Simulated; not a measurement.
# 1T-CdBr2 bilayer (AA) in a perpendicular field, part 2 of 4

Wanted: the out-of-plane response of the 1T-CdBr2 bilayer (AA). A positive field points along +c.

Plane-wave DFT, PBE-D3(BJ), built-in PAW (the session's first sound run).

So far. Step 2 (Relaxing the slab): The lattice constant a goes from 4.070 to 3.996 Å.

## 3. Single point, field 0, start network

A sawtooth potential applies the field, turning back in the middle of the vacuum. With the dipole correction the typed value is the field outside the slab. The induced dipole is small, so the SCF threshold is tight.

The cell differs from the one that the last finished run ended in (c 46.038 → 27.472 Å).

input.yaml reads:

```yaml
crystal:
  lattice:
    - [3.9959980668, 0.0, 0.0]
    - [-1.9979990334, 3.4606358393, 0.0]
    - [0.0, 0.0, 27.4719859899]
  atoms:
    - { symbol: Br, position: [0.6666666667, 0.3333333333, 0.3276064571] }
    - { symbol: Cd, position: [0.0, 0.0, 0.3853154438] }
    - { symbol: Br, position: [0.3333333333, 0.6666666667, 0.4427632082] }
    - { symbol: Br, position: [0.6666666667, 0.3333333333, 0.5572367918] }
    - { symbol: Cd, position: [0.0, 0.0, 0.6146845562] }
    - { symbol: Br, position: [0.3333333333, 0.6666666667, 0.6723935429] }
kpoints:
  mp_grid: { grid: [12, 12, 1] }
  band_path:
    path: [[0, 0, 0], [0.5, 0, 0], [0.33333333, 0.33333333, 0], [0, 0, 0]]
    npoints: 16
hamiltonian:
  xc: pbe
  dispersion: d3bj
scf:
  occupations: { method: fermi_dirac, width: 0.02585 }
  convergence: { dr2_threshold: 1.0e-10 }
efield:
  axis: 3
  dipole_correction: true
  ramp_position: 0.97
  ramp_width: 0.06
  amplitude: 0
output:
  dos: { projected: true, e_range: [-6, 5] }
  bader: true
  write_potential: true
  write_density: true
  volumetric_format: npy
  elf: true
```

Command:

```
dft run input.yaml --threads 4 --pin off --max-ram 12288MiB --backend cpu --events-out ev --progress --plain --runs-dir out
```

Numbers of over 12 decimals in the logs are rounded to 6 here.

Output:

```text
[...]
Crystal: 6 atoms, lattice volume = 379.902 Å³
Basis set: ecut = 420 eV, 7507 PW (Γ)
Bands: 41, of which v1, the nominal top of the filled ones, is band 34 counted from 1 (33 counted from 0)
Symmetry: 6 space group operations
k-points: 19 of 144 (time reversal used)
[...]
SCF iter   1: F=—  HF=-27648.307934 eV  |F-HF|=—  |Δ(HF+E_count)|=         —  Δρ=4.11e-4  dr2=9.92e-4  ethr=1.77e-3  p=0.000 e·Å  D=1.71e-13 V/Å  ΔV_dip=-0.00 eV  dr2_dipole=1.16e-8  V_vac-E_F(+/−)=5.65/5.65 eV  ⟨swp⟩=13.9  Hψ=4532  notcnv=0  defer=5
efield: sawtooth ramp at fractional position 0.9700 (set: `efield.ramp_position`, or a place that a band, a saddle search or an elastic batch's reference lends), width 0.0600; the density the first Hamiltonian is built on has a dipole p = 0.000 e·Å; the dipole correction subtracts the counter field D = 1.71e-13 V/Å, which shifts the + side's vacuum level by -0.00 eV against the − side's; the planar-averaged density in the ramp window peaks in size at 6.9e-7 e/Å³
[...]
SCF iter   2: F=—  HF=-27648.313970 eV  |F-HF|=—  |Δ(HF+E_count)|=   6.04e-3  Δρ=2.91e-4  dr2=3.67e-4  ethr=1.46e-6  p=-0.000 e·Å  D=-2.31e-5 V/Å  ΔV_dip=0.00 eV  dr2_dipole=2.07e-8  V_vac-E_F(+/−)=5.64/5.64 eV  ⟨swp⟩=3.1  Hψ=2098  notcnv=0  defer=50
[...]
SCF iter   9: F=-27648.314248 eV  HF=-27648.314248 eV  |F-HF|=9.46e-11  |Δ(HF+E_count)|=  4.91e-10  Δρ=1.18e-7  dr2=4.78e-11  ethr=1.00e-12  p=0.000 e·Å  D=2.57e-7 V/Å  ΔV_dip=-0.00 eV  dr2_dipole=2.33e-12  V_vac-E_F(+/−)=5.63/5.63 eV  ⟨swp⟩=13.2  Hψ=3372  notcnv=0
SCF 1 converged in 9 iterations: F = -27648.314248 eV  dr2 = 4.78e-11
[...]
NSCF: frozen V_eff on 49 k-points
efield: sawtooth ramp at fractional position 0.9700 (kept from the solve that this one continues, or follows in the run), width 0.0600; the density the first Hamiltonian is built on has a dipole p = 0.000 e·Å; the dipole correction subtracts the counter field D = 2.57e-7 V/Å, which shifts the + side's vacuum level by -0.00 eV against the − side's; the planar-averaged density in the ramp window peaks in size at 5.6e-8 e/Å³
[...]
SCF converged after 9 iterations
Free energy (F): -27648.314248 eV
[...]
Internal energy: -27648.314248 eV  (E = F + TS)
E sigma→0 (E₀):  -27648.314248 eV
Fermi energy:    -0.448882 eV
Dipole field:    D = -0.000001 V/Å  (p = -0.000003 e·Å, saw-weighted, corrected)
Work function:   Φ+ = 5.6316 eV   Φ− = 5.6316 eV
Levels:          The Fermi level and band energies are counted from a zero that moves with the ramp; work functions are not
[...]
--- Band table (eV; the first three rows and the last of 19) ---
  k-point 0: bands = [... 30 lower, -2.0754, -2.0754, -2.0145, -2.0145, 1.0486, 1.6496, 3.3491, 3.4201, ... 3 higher]
  k-point 1: bands = [... 30 lower, -2.2277, -2.1973, -2.0861, -2.0172, 1.3026, 1.7973, 3.6243, 3.6866, ... 3 higher]
  k-point 2: bands = [... 30 lower, -2.6253, -2.2678, -2.1178, -2.0305, 1.8150, 2.0692, 4.1436, 4.2394, ... 3 higher]
  k-point 18: bands = [... 30 lower, -2.6546, -2.6546, -2.2971, -2.2971, 2.1918, 2.4739, 5.1692, 5.1692, ... 3 higher]
--- Bader charges: 6 sites ---
  site symbol  charge [e]  shift [e]
     0     Br     -0.4927     0.0004
     1     Cd      0.9832     0.0009
     2     Br     -0.4905     0.0004
     3     Br     -0.4905     0.0004
     4     Cd      0.9832     0.0009
     5     Br     -0.4927     0.0004
  estimated error of the sums over rays = 4.2e-4 e
```

It took 19 s on 4 threads of Intel Xeon Platinum 8488C (Sapphire Rapids), shared host; peak memory 0.99 GiB.

In the SCF lines HF is the Harris–Foulkes energy and dr2 the Hartree energy of the density residual, in eV; the loop may stop once dr2 is under the threshold and the program's other checks hold. Hψ counts applications of the Hamiltonian.

This step gave:

* dipole along the normal: -2.59e-6 e·Å
* gap along the path: 3.063 eV
* smallest direct gap along the path: 3.063 eV
* ionisation energy, upper face: 7.197 eV
* electron affinity, upper face: 4.134 eV
* gap, the smaller of path and mesh: 3.063 eV

Running mean over a fixed 2.7 Å (it still follows the layers) of the planar mean; the ramp of the sawtooth is left out. The electron's electrostatic potential energy less the Fermi level by z:

```
z (Å)  electron's electrostatic potential energy less the Fermi level (eV)
  3.5                                                                 5.63
  4.0                                                                 5.63
  4.5                                                                 5.63
  5.0                                                                 5.63
  5.5                                                                 5.63
  6.0                                                                 5.61
  6.5                                                                 5.50
  7.0                                                                 5.00
  7.5                                                                 3.22
  8.0                                                                0.842
  8.5                                                               -0.881
  9.0                                                                -2.44
  9.5                                                                -4.01
 10.0                                                                -4.44
 10.5                                                                -3.97
 11.0                                                                -4.28
 11.5                                                                -4.39
 12.0                                                                -3.06
 12.5                                                                -1.46
 13.0                                                              -0.0917
 13.5                                                                 1.23
 14.0                                                                 1.19
 14.5                                                               -0.173
 15.0                                                                -1.54
 15.5                                                                -3.15
 16.0                                                                -4.44
 16.5                                                                -4.25
 17.0                                                                -3.98
 17.5                                                                -4.46
 18.0                                                                -3.94
 18.5                                                                -2.35
 19.0                                                               -0.800
 19.5                                                                0.969
 20.0                                                                 3.35
 20.5                                                                 5.05
 21.0                                                                 5.51
 21.5                                                                 5.61
 22.0                                                                 5.63
 22.5                                                                 5.63
 23.0                                                                 5.63
 23.5                                                                 5.63
 24.0                                                                 5.63
```

The density of states has structure finer than the step of the table below, so its rows give means over 0.25 eV, whole bins alone (the curve runs from -6 to 3.48 eV). Peaks (eV: height): -4.900: 18.1, -4.760: 14.8, -3.160: 12.0, -2.800: 19.6, -2.060: 13.3, -1.780: 37.0, 2.770: 15.3.

Table of density of states by energy, zero at the Fermi level of the run, which the smearing sets inside the gap; means over each step:

energy (eV), density of states (states/eV a cell) and a bar:
```
    -5.25        0.0 
    -5.00        7.2 ###########
    -4.75        6.4 ##########
    -4.50        1.2 ##
    -4.25        2.0 ###
    -4.00        4.5 #######
    -3.75        4.2 #######
    -3.50        4.1 #######
    -3.25        6.7 ###########
    -3.00        8.2 #############
    -2.75        9.5 ###############
    -2.50        4.9 ########
    -2.25        7.7 ############
    -2.00       10.0 ################
    -1.75       19.0 ##############################
    -1.50        0.9 ##
    -1.25        0.0 
    -1.00        0.0 
    -0.75        0.0 
    -0.50        0.0 
    -0.25        0.0 
     0.00        0.0 
     0.25        0.0 
     0.50        0.0 
     0.75        0.0 
     1.00        0.0 
     1.25        0.0 
     1.50        0.0 
     1.75        0.2 
     2.00        0.3 
     2.25        2.7 ####
     2.50        6.3 ##########
     2.75        6.5 ##########
     3.00        0.1 
     3.25        0.0
```

Projected DOS per atom over height of the atomic layer and energy from the Fermi level. Layers: Br Cd Br Br Cd Br from below.

Ten even steps from '_' (0.00 states/eV) to '@' (3.48 states/eV), each cell a mean:
```
____________
__::____::__
..==....==..
____________
____________
____________
____________
____________
____________
____________
____________
..__....__..
@@__@@@@__@@
++__----__++
++__++++__++
==__++++__==
::__::::__::
::__::::__::
____________
----====----
____________
____________
```
Columns: height of the atomic layer (Å) from 9 to 18.5 (not evenly spaced); rows upwards: energy from the Fermi level (eV) from -5.96 to 3.49.

Electronic bands along the path, in eV, zero at the Fermi level of the run, which the smearing sets inside the gap:

```
  point  band 31  band 32  band 33  band 34  band 35  band 36  band 37  band 38
      Γ    -1.63    -1.63    -1.57    -1.57     1.50     2.10     3.80     3.87
halfway    -2.23    -1.79    -1.71    -1.61     2.49     2.71     4.57     4.83
      M    -1.94    -1.87    -1.80    -1.66     2.13     2.27     4.50     4.57
halfway    -2.11    -2.06    -1.87    -1.78     2.53     2.57     5.06     5.30
      K    -2.21    -2.21    -1.85    -1.85     2.64     2.92     5.62     5.62
halfway    -2.10    -2.01    -1.92    -1.67     2.72     2.77     5.19     5.35
      Γ    -1.63    -1.63    -1.57    -1.57     1.50     2.10     3.80     3.87
```

ELF in the ca plane at fractional y = 0.000, with atoms of Cd within 0.2 Å of it. It is the smooth field of the valence electrons, not physical close to the nuclei.

Values, 6 rows by 16 columns, each cell a mean:
```
0.00 0.00 0.00 0.00 0.00 0.00 0.03 0.11 0.48 0.41 0.09 0.02 0.01 0.08 0.32 0.55
0.00 0.00 0.00 0.00 0.00 0.06 0.32 0.39 0.18 0.18 0.41 0.19 0.12 0.43 0.21 0.18
0.00 0.00 0.00 0.00 0.01 0.17 0.63 0.73 0.24 0.31 0.74 0.39 0.25 0.74 0.43 0.15
0.00 0.00 0.00 0.00 0.01 0.14 0.57 0.67 0.20 0.26 0.69 0.35 0.22 0.70 0.37 0.14
0.00 0.00 0.00 0.00 0.00 0.03 0.20 0.25 0.24 0.22 0.27 0.12 0.07 0.28 0.20 0.27
0.00 0.00 0.00 0.00 0.00 0.00 0.02 0.10 0.57 0.49 0.08 0.01 0.01 0.06 0.37 0.65
```
Columns run along c (16.0 Å, from fractional 0.07 to 0.65 of the cell), rows up along a (4.0 Å). Atoms in or near the plane, at fractional coordinates: Cd at (0.39, 0.00), Cd at (0.61, 0.00).

Valence density in the ca plane at fractional y = 0.000, with atoms of Cd within 0.2 Å of it. It is the smooth field of the valence electrons, not physical close to the nuclei.

Ten steps, logarithmic in the rise over the least value, from '0' (0 e/Å³) to '9' (23 e/Å³), each cell a mean:
```
00000000000000000000015898520000000000137997
00000000000000000000012565310000000000014554
00000000000000000000111121111000000001111221
00000000000000000011111000111110000011110000
00000000000000000011111000111110000111110000
00000000000000000011111000111110000011110000
00000000000000000001111111111100000011111111
00000000000000000000011333110000000000012332
00000000000000000000013687410000000000125775
00000000000000000000015899620000000000147997
```
Columns run along c (16.0 Å, from fractional 0.07 to 0.65 of the cell), rows up along a (4.0 Å). Atoms in or near the plane, at fractional coordinates: Cd at (0.39, 0.00), Cd at (0.61, 0.00).

Electrostatic potential energy in the ca plane at fractional y = 0.000, with atoms of Cd within 0.2 Å of it. With pseudopotentials it is smooth inside the atoms' cores, unlike the true potential.

Ten even steps from '0' (-26 eV) to '9' (5 eV), each cell a mean:
```
99999999999999999999861000168999999999730000
99999999999999999999874101478999999999862112
99999999999999999999987666788999999999887667
99999999999999999998888888888899999988888888
99999999999999999988888999988889999988889999
99999999999999999998888999888889999988889999
99999999999999999999888878888999999998888778
99999999999999999999986434688999999999875335
99999999999999999999873000268999999999841001
99999999999999999999861000058999999999730000
```
Columns run along c (16.0 Å, from fractional 0.07 to 0.65 of the cell; values clipped at the 3rd and 97th percentile), rows up along a (4.0 Å). Atoms in or near the plane, at fractional coordinates: Cd at (0.39, 0.00), Cd at (0.61, 0.00).

The gap is 3.06 eV, with the valence edge 7.20 eV and the conduction edge 4.13 eV under the upper vacuum level.

## 4. Atoms held, field 0.03 V/Å

Edit input.yaml of step 3 so:

```diff
@@ -28,6 +28,4 @@
   ramp_width: 0.06
-  amplitude: 0
+  amplitude: 0.03
 output:
-  dos: { projected: true, e_range: [-6, 5] }
-  bader: true
   write_potential: true
@@ -35,2 +33 @@
   volumetric_format: npy
-  elf: true
```

Output:

```text
[...]
Crystal: 6 atoms, lattice volume = 379.902 Å³
Basis set: ecut = 420 eV, 7507 PW (Γ)
Bands: 41, of which v1, the nominal top of the filled ones, is band 34 counted from 1 (33 counted from 0)
Symmetry: 6 space group operations
k-points: 19 of 144 (time reversal used)
[...]
k-point 0: bands = [... 30 lower, -2.0848, -2.0848, -2.0048, -2.0048, 1.0473, 1.6507, 3.3406, 3.4285, ... 3 higher]
  k-point 1: bands = [... 30 lower, -2.2398, -2.1842, -2.0946, -2.0084, 1.3012, 1.7987, 3.6145, 3.6963, ... 3 higher]
  k-point 2: bands = [... 30 lower, -2.6186, -2.2670, -2.1248, -2.0234, 1.8123, 2.0718, 4.1351, 4.2473, ... 3 higher]
  k-point 18: bands = [... 30 lower, -2.6585, -2.6542, -2.2991, -2.2916, 2.1895, 2.4761, 5.1638, 5.1718, ... 3 higher]
[key lines of the parts left out:]
SCF converged after 11 iterations
Free energy (F): -27648.314566 eV
Fermi energy:    -0.445847 eV
Dipole field:    D = 0.010094 V/Å  (p = 0.021193 e·Å, saw-weighted, corrected)
```

It took 12 s on 4 threads; peak memory 0.88 GiB.

The dipole is 0.0212 e·Å, and the gap 3.052 eV.

## 5. Single point, field -0.03 V/Å

Edit input.yaml of step 4 so:

```diff
@@ -28,3 +28,3 @@
   ramp_width: 0.06
-  amplitude: 0.03
+  amplitude: -0.03
 output:
```

Output:

```text
[...]
Crystal: 6 atoms, lattice volume = 379.902 Å³
Basis set: ecut = 420 eV, 7507 PW (Γ)
Bands: 41, of which v1, the nominal top of the filled ones, is band 34 counted from 1 (33 counted from 0)
Symmetry: 6 space group operations
k-points: 19 of 144 (time reversal used)
[...]
k-point 0: bands = [... 30 lower, -2.0848, -2.0848, -2.0048, -2.0048, 1.0473, 1.6507, 3.3406, 3.4285, ... 3 higher]
  k-point 1: bands = [... 30 lower, -2.2398, -2.1842, -2.0946, -2.0084, 1.3012, 1.7987, 3.6145, 3.6963, ... 3 higher]
  k-point 2: bands = [... 30 lower, -2.6186, -2.2670, -2.1248, -2.0234, 1.8123, 2.0718, 4.1351, 4.2473, ... 3 higher]
  k-point 18: bands = [... 30 lower, -2.6585, -2.6542, -2.2991, -2.2916, 2.1895, 2.4761, 5.1638, 5.1718, ... 3 higher]
[key lines of the parts left out:]
SCF converged after 11 iterations
Free energy (F): -27648.314566 eV
Fermi energy:    -0.445847 eV
Dipole field:    D = -0.010094 V/Å  (p = -0.021193 e·Å, saw-weighted, corrected)
```

Run time: 13 s. Hardware: 4 threads; peak memory 0.88 GiB.

The dipole is -0.0212 e·Å, and the gap 3.052 eV.

## 6. Atoms held, field 0.15 V/Å

Edit input.yaml of step 5 so:

```diff
@@ -26,5 +26,5 @@
   dipole_correction: true
-  ramp_position: 0.97
-  ramp_width: 0.06
-  amplitude: -0.03
+  ramp_position: 0.96
+  ramp_width: 0.0801
+  amplitude: 0.15
 output:
```

Output:

```text
[...]
Crystal: 6 atoms, lattice volume = 379.902 Å³
Basis set: ecut = 420 eV, 7507 PW (Γ)
Bands: 41, of which v1, the nominal top of the filled ones, is band 34 counted from 1 (33 counted from 0)
Symmetry: 6 space group operations
k-points: 19 of 144 (time reversal used)
[...]
k-point 0: bands = [... 30 lower, -2.1724, -2.1724, -1.9088, -1.9088, 1.0193, 1.6749, 3.2487, 3.5177, ... 3 higher]
  k-point 1: bands = [... 30 lower, -2.3056, -2.1813, -2.0871, -1.9153, 1.2680, 1.8282, 3.5167, 3.7896, ... 3 higher]
  k-point 2: bands = [... 30 lower, -2.5345, -2.2471, -2.2080, -1.9366, 1.7583, 2.1227, 4.0253, 4.3383, ... 3 higher]
  k-point 18: bands = [... 30 lower, -2.7059, -2.6831, -2.2746, -2.2389, 2.1414, 2.5223, 5.1180, 5.1542, ... 3 higher]
[key lines of the parts left out:]
SCF converged after 11 iterations
Free energy (F): -27648.322197 eV
Fermi energy:    -0.415150 eV
Dipole field:    D = 0.050484 V/Å  (p = 0.105989 e·Å, saw-weighted, corrected)
```

Wall time 11 s (4 threads); peak memory 0.89 GiB.

The dipole is 0.106 e·Å, and the gap 2.928 eV.

## 7. Atoms held, field 0.25 V/Å

Edit input.yaml of step 6 so:

```diff
@@ -28,3 +28,3 @@
   ramp_width: 0.0801
-  amplitude: 0.15
+  amplitude: 0.25
 output:
```

Output:

```text
[...]
Crystal: 6 atoms, lattice volume = 379.902 Å³
Basis set: ecut = 420 eV, 7507 PW (Γ)
Bands: 41, of which v1, the nominal top of the filled ones, is band 34 counted from 1 (33 counted from 0)
Symmetry: 6 space group operations
k-points: 19 of 144 (time reversal used)
[...]
k-point 0: bands = [... 30 lower, -2.2172, -2.2172, -1.8192, -1.8192, 0.9724, 1.7148, 3.1604, 3.6002, ... 3 higher]
  k-point 1: bands = [... 30 lower, -2.3100, -2.2456, -1.9994, -1.8271, 1.2145, 1.8752, 3.4215, 3.8729, ... 3 higher]
  k-point 2: bands = [... 30 lower, -2.4510, -2.2843, -2.2121, -1.8510, 1.6858, 2.1897, 3.8838, 4.2301, ... 3 higher]
  k-point 18: bands = [... 30 lower, -2.7712, -2.7308, -2.2275, -2.1706, 2.0746, 2.5858, 5.0576, 5.1105, ... 3 higher]
[key lines of the parts left out:]
SCF converged after 12 iterations
Free energy (F): -27648.336330 eV
Fermi energy:    -0.394897 eV
Dipole field:    D = 0.084158 V/Å  (p = 0.176688 e·Å, saw-weighted, corrected)
```

Elapsed: 12 s, on 4 threads; peak memory 0.89 GiB.

The dipole is 0.177 e·Å, and the gap 2.792 eV.

## 8. Atoms held, field -0.25 V/Å

Edit input.yaml of step 7 so:

```diff
@@ -28,4 +28,6 @@
   ramp_width: 0.0801
-  amplitude: 0.25
+  amplitude: -0.25
 output:
+  dos: { projected: true, e_range: [-6, 5] }
+  bader: true
   write_potential: true
@@ -33 +35,2 @@
   volumetric_format: npy
+  elf: true
```

Output:

```text
[...]
Crystal: 6 atoms, lattice volume = 379.902 Å³
Basis set: ecut = 420 eV, 7507 PW (Γ)
Bands: 41, of which v1, the nominal top of the filled ones, is band 34 counted from 1 (33 counted from 0)
Symmetry: 6 space group operations
k-points: 19 of 144 (time reversal used)
[...]
k-point 18: bands = [... 30 lower, -2.7708, -2.7303, -2.2271, -2.1701, 2.0750, 2.5863, 5.0580, 5.1110, ... 3 higher]
--- Bader charges: 6 sites ---
  site symbol  charge [e]  shift [e]
     0     Br     -0.4808     0.0004
     1     Cd      0.9833     0.0009
     2     Br     -0.4988     0.0004
     3     Br     -0.4821     0.0005
     4     Cd      0.9828     0.0009
     5     Br     -0.5044     0.0004
  estimated error of the sums over rays = 3.9e-4 e
[key lines of the parts left out:]
SCF converged after 11 iterations
Free energy (F): -27648.336330 eV
Fermi energy:    -0.394438 eV
Dipole field:    D = -0.084159 V/Å  (p = -0.176690 e·Å, saw-weighted, corrected)
```

Run time: 23 s. Hardware: 4 threads; peak memory 0.97 GiB.

The dipole is -0.177 e·Å, and the gap 2.792 eV.

(Part 2 of 4 ends here.)

[Logs are printed without paths, hosts, clocks, repeated set-up lines and the standing remarks that a program may print on its own settings, such as how far it seeks lower states.]

[Hosts, paths, dates, database ids (printed as entryN), source tags and the programs' standing remarks are cut or masked in the printed files.]

[Maps of the electrostatic potential energy from the program leave out the sawtooth potential of an applied field or a dipole correction, so their vacuum need not be flat; planar profiles and work functions include it.]

[The density of states shown here was stored with 400 of the rows of the run's finer table, so its peaks can read low, often by over a quarter, or be missed, and its means over a window can be off by a tenth or more.]
